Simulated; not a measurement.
# Li4BeSb2 (built on the sites of a database entry of K4BeP2): from the cell to its phonons

Task: relax Li4BeSb2 (built on the sites of a database entry of K4BeP2), then find its harmonic phonons.

Program: an electronic-structure code. Level of theory: DFT PBEsol, scalar-relativistic, plane waves, PAW. Results are calculated unless marked as measured.

The structure was built from a prototype and need not be the compound's stable phase.

## Step 1: Set-up

The structure is trigonal, space group R-3m (No. 166). Conventional cell: a = 4.371 Å, b = 4.371 Å, c = 19.657 Å, α = 90.00°, β = 90.00°, γ = 120.00°. Nearest to Li lie 3 Sb at 2.62 Å and 3 Be at 2.66 Å. Nearest to Li lie 4 Sb at 2.55 to 2.68 Å. Nearest to Be lie 2 Sb at 1.55 Å and 6 Li at 2.66 Å. Nearest to Sb lie 1 Be at 1.55 Å and 7 Li at 2.55 to 2.68 Å. Farther neighbours are not listed.

## Step 2: Rough relaxation

A rough relaxation comes first, because large forces or stress need no tight tolerances yet.

File input.yaml:

```yaml
crystal:
  lattice:
    - [2.18537, 1.26172, 6.55246]
    - [-2.18537, 1.26172, 6.55246]
    - [0.0, -2.52345, 6.55246]
  atoms:
    - { symbol: Li, position: [0.37662, 0.37662, 0.37662] }
    - { symbol: Li, position: [0.62338, 0.62338, 0.62338] }
    - { symbol: Li, position: [0.20862, 0.20862, 0.20862] }
    - { symbol: Li, position: [0.79138, 0.79138, 0.79138] }
    - { symbol: Be, position: [0.0, 0.0, 0.0] }
    - { symbol: Sb, position: [0.07885, 0.07885, 0.07885] }
    - { symbol: Sb, position: [0.92115, 0.92115, 0.92115] }
kpoints:
  mp_grid: { grid: [6, 6, 6] }
hamiltonian:
  xc: pbesol
scf:
  occupations: { method: gaussian, width: 0.1 }
output:
  forces: true
  stress: true
  eigenvalues: true
relax:
  adjacent_minimum: "off"
  f_tol: 0.05
  max_steps: 80
  cell: { stress_tol: 0.5 }
```

Run with:

```bash
dft run input.yaml --threads 8 --pin off --max-ram 14336MiB --backend cpu --events-out ev --progress --plain --runs-dir out
```

Numbers of over 12 decimals in the logs are rounded to 6 here.

Log:

```text
The last accepted step is kept in <dir> (removed where the run ends without a failure and the disk answers)
[...]
atoms:
    - { symbol: Li, position: [0.394759, 0.394759, 0.394759] }
    - { symbol: Li, position: [0.605241, 0.605241, 0.605241] }
    - { symbol: Li, position: [0.209191, 0.209191, 0.209191] }
    - { symbol: Li, position: [0.790809, 0.790809, 0.790809] }
    - { symbol: Be, position: [-2.3322741213047396e-19, -2.3322741213047574e-19, -2.332253461430662e-19] }
    - { symbol: Sb, position: [0.093179, 0.093179, 0.093179] }
    - { symbol: Sb, position: [0.906821, 0.906821, 0.906821] }
[key lines of the parts left out:]
SCF converged after 4 iterations
Free energy (F): -13720.781415 eV
Fermi energy:    4.294267 eV
P = ⅓ Tr σ = 0.0510 GPa (0.510 kbar)
```

Run time: 11 s. Hardware: 8 threads of Arm Neoverse V2, shared host; peak memory 0.66 GiB.

The steps of the relaxation:

```tsv
step	energy less that of the first step (eV)	largest force component (eV/Å)	pressure (GPa)	volume (Å³)
1	0.0000	26.3211	47.85	108.40
2	-8.7502	9.4215	22.72	116.55
3	-11.2141	4.1746	11.83	125.70
4	-12.2876	1.3992	4.30	138.72
5	-12.5076	0.1873	0.97	145.05
6	-12.5863	0.0721	-0.09	151.61
7	-12.5963	0.0227	-0.12	152.54
8*	-12.6558	0.0230	0.57	152.54
9	-12.6715	0.0316	0.05	155.84
10*	-12.6718	0.0316	0.05	155.84
```

Relaxation steps marked * repeat the geometry before them on a plane-wave basis chosen anew for their cell, so energy and pressure can jump there.

The run keeps the 12 symmetry operations that it works with, so distortions that break them were not tested.

```tsv
cell as run	before	after	change
a (Å)	7.022	8.496	+21.0 %
b (Å)	7.022	8.496	+21.0 %
c (Å)	7.022	8.496	+21.0 %
α (°)	36.27	32.32	-10.9 %
β (°)	36.27	32.32	-10.9 %
γ (°)	36.27	32.32	-10.9 %
volume (Å³/atom)	15.49	22.26	+43.8 %
```

The atoms that moved most (Å, as changes of fractional coordinates times the final cell):

```tsv
atom	dx	dy	dz	length
Li1	0.000	0.000	0.438	0.438
Li2	0.000	0.000	-0.438	0.438
Sb7	0.000	0.000	-0.346	0.346
Sb6	0.000	0.000	0.346	0.346
Li3	0.000	0.000	0.014	0.014
Li4	0.000	0.000	-0.014	0.014
```

This step gave:

```
pressure           : 0.05100 GPa
volume per atom    : 22.26 Å³
gap on the k-mesh  : 0.4013 eV
direct gap on mesh : 1.531 eV
```

In this step the volume went from 15.49 to 22.26 Å³/atom.

## Step 3: Bringing the structure to rest

Harmonic phonons are second derivatives at a point where the forces vanish, and they are wanted at zero stress, so atoms and cell are relaxed first.

File input.yaml:

```yaml
crystal:
  lattice:
    - [2.364646959, 1.3652275118, 8.0457935052]
    - [-2.364646959, 1.3652275118, 8.0457935052]
    - [0.0, -2.7304611631, 8.0457924635]
  atoms:
    - { symbol: Li, position: [0.3947586125, 0.3947586125, 0.3947586125] }
    - { symbol: Li, position: [0.6052413875, 0.6052413875, 0.6052413875] }
    - { symbol: Li, position: [0.2091914396, 0.2091914396, 0.2091914396] }
    - { symbol: Li, position: [0.7908085604, 0.7908085604, 0.7908085604] }
    - { symbol: Be, position: [0.0, 0.0, 0.0] }
    - { symbol: Sb, position: [0.0931790657, 0.0931790657, 0.0931790657] }
    - { symbol: Sb, position: [0.9068209343, 0.9068209343, 0.9068209343] }
kpoints:
  mp_grid: { grid: [9, 9, 9] }
hamiltonian:
  xc: pbesol
scf:
  occupations: { method: gaussian, width: 0.02 }
output:
  forces: true
  stress: true
  eigenvalues: true
relax:
  adjacent_minimum: "off"
  f_tol: 0.005
  max_steps: 80
  cell: { stress_tol: 0.05 }
```

Log:

```text
[...]
Crystal: 7 atoms, lattice volume = 155.845 Å³
Basis set: ecut = 420 eV, 3033 PW (Γ), FFT grids on a1−a3, a2−a3, a3, exchange–correlation on 64×64×120 points (8 copies of the dense FFT grid, shifted against one another)
Bands: 29, of which v1, the nominal top of the filled ones, is band 22 counted from 1 (21 counted from 0)
Symmetry: 12 space group operations
[...]
- [-2.369358, 1.367948, 8.050717]
    - [0, -2.735901, 8.050716]
  atoms:
    - { symbol: Li, position: [0.395843, 0.395843, 0.395843] }
    - { symbol: Li, position: [0.604157, 0.604157, 0.604157] }
    - { symbol: Li, position: [0.209421, 0.209421, 0.209421] }
    - { symbol: Li, position: [0.790579, 0.790579, 0.790579] }
    - { symbol: Be, position: [0, 0, 0] }
    - { symbol: Sb, position: [0.093119, 0.093119, 0.093119] }
    - { symbol: Sb, position: [0.906881, 0.906881, 0.906881] }
[key lines of the parts left out:]
SCF converged after 5 iterations
Free energy (F): -13720.783856 eV
Fermi energy:    4.261638 eV
P = ⅓ Tr σ = 0.0022 GPa (0.022 kbar)
```

Run time: 15 s. Hardware: 8 threads; peak memory 0.8 GiB; 1.9 min of CPU time.

The steps of the relaxation:

```tsv
step	energy less that of the first step (eV)	largest force component (eV/Å)	pressure (GPa)	volume (Å³)
1	0.0000	0.0309	0.05	155.84
2	-0.0004	0.0294	0.02	156.54
3	-0.0005	0.0069	0.01	156.50
4	-0.0005	0.0008	0.00	156.56
5*	-0.0006	0.0008	0.00	156.56
```

Relaxation steps marked * repeat the geometry before them on a plane-wave basis chosen anew for their cell, so energy and pressure can jump there.

The run keeps the 12 symmetry operations that it works with, so distortions that break them were not tested.

```tsv
conventional cell, symmetrised	before	after	change
a (Å)	4.729	4.739	+0.2 %
b (Å)	4.729	4.739	+0.2 %
c (Å)	24.137	24.152	+0.1 %
volume (Å³/atom)	22.26	22.37	+0.5 %
```

The atoms that moved most (Å, as changes of fractional coordinates times the final cell):

```tsv
atom	dx	dy	dz	length
Li2	0.000	0.000	-0.026	0.026
Li1	0.000	0.000	0.026	0.026
Li3	0.000	0.000	0.006	0.006
Li4	0.000	0.000	-0.006	0.006
```

Numbers from this step:

```
pressure           : 0.002199 GPa
gap on the k-mesh  : 0.4384 eV
volume per atom    : 22.37 Å³
direct gap on mesh : 1.514 eV
```

In this step the volume went from 22.26 to 22.37 Å³/atom.

## Step 4: Relaxing to small forces for the phonons

Phonons need a cell at rest on their own settings, so the relaxation is repeated with tight tolerances on forces and stress on the k mesh and occupations of the first response run.

File input.yaml:

```yaml
crystal:
  lattice:
    - [2.3693582938, 1.3679476011, 8.0507171474]
    - [-2.3693582938, 1.3679476011, 8.0507171474]
    - [0.0, -2.7359013452, 8.0507161036]
  atoms:
    - { symbol: Li, position: [0.3958432764, 0.3958432764, 0.3958432764] }
    - { symbol: Li, position: [0.6041567236, 0.6041567236, 0.6041567236] }
    - { symbol: Li, position: [0.2094208566, 0.2094208566, 0.2094208566] }
    - { symbol: Li, position: [0.7905791434, 0.7905791434, 0.7905791434] }
    - { symbol: Be, position: [0.0, 0.0, 0.0] }
    - { symbol: Sb, position: [0.093118766, 0.093118766, 0.093118766] }
    - { symbol: Sb, position: [0.906881234, 0.906881234, 0.906881234] }
kpoints:
  mp_grid: { grid: [10, 10, 10] }
hamiltonian:
  xc: pbesol
scf:
  occupations: { method: fixed }
output:
  forces: true
  stress: true
  eigenvalues: true
relax:
  adjacent_minimum: "off"
  f_tol: 0.001
  max_steps: 60
  cell: { stress_tol: 0.01 }
```

Log:

```text
[...]
Crystal: 7 atoms, lattice volume = 156.562 Å³
Basis set: ecut = 420 eV, 3057 PW (Γ), FFT grids on a1−a3, a2−a3, a3, exchange–correlation on 64×64×120 points (8 copies of the dense FFT grid, shifted against one another)
Bands: 29, of which v1, the nominal top of the filled ones, is band 22 counted from 1 (21 counted from 0)
Symmetry: 12 space group operations
[...]
- [-2.369358, 1.367948, 8.050717]
    - [0.0, -2.735901, 8.050716]
  atoms:
    - { symbol: Li, position: [0.395843, 0.395843, 0.395843] }
    - { symbol: Li, position: [0.604157, 0.604157, 0.604157] }
    - { symbol: Li, position: [0.209421, 0.209421, 0.209421] }
    - { symbol: Li, position: [0.790579, 0.790579, 0.790579] }
    - { symbol: Be, position: [0.0, 0.0, 0.0] }
    - { symbol: Sb, position: [0.093119, 0.093119, 0.093119] }
    - { symbol: Sb, position: [0.906881, 0.906881, 0.906881234] }
[key lines of the parts left out:]
SCF converged after 8 iterations
Free energy (F): -13720.783886 eV
Fermi energy:    4.052669 eV
P = ⅓ Tr σ = 0.0022 GPa (0.022 kbar)
```

Elapsed: 9.9 s, on 8 threads; peak memory 0.86 GiB; 76 s of CPU time.

Little changed from the start: no atom moved by 0.005 Å and no cell edge by 0.1 %.

This step gave:

| Quantity | Value |
| --- | --- |
| pressure | 0.002187 GPa |
| gap on the k-mesh | 0.4369 eV |
| direct gap on mesh | 1.482 eV |

The largest force component left is 0.84 meV/Å and the pressure is 0.002 GPa, within the tolerances set. The cell now holds 22.37 Å³/atom.

[end of part 1 of 2]

[Logs are printed without paths, hosts, clocks, repeated set-up lines and the standing remarks that a program may print on its own settings, such as how far it seeks lower states.]

[Hosts, paths, dates, database ids (printed as entryN), source tags and the programs' standing remarks are cut or masked in the printed files.]
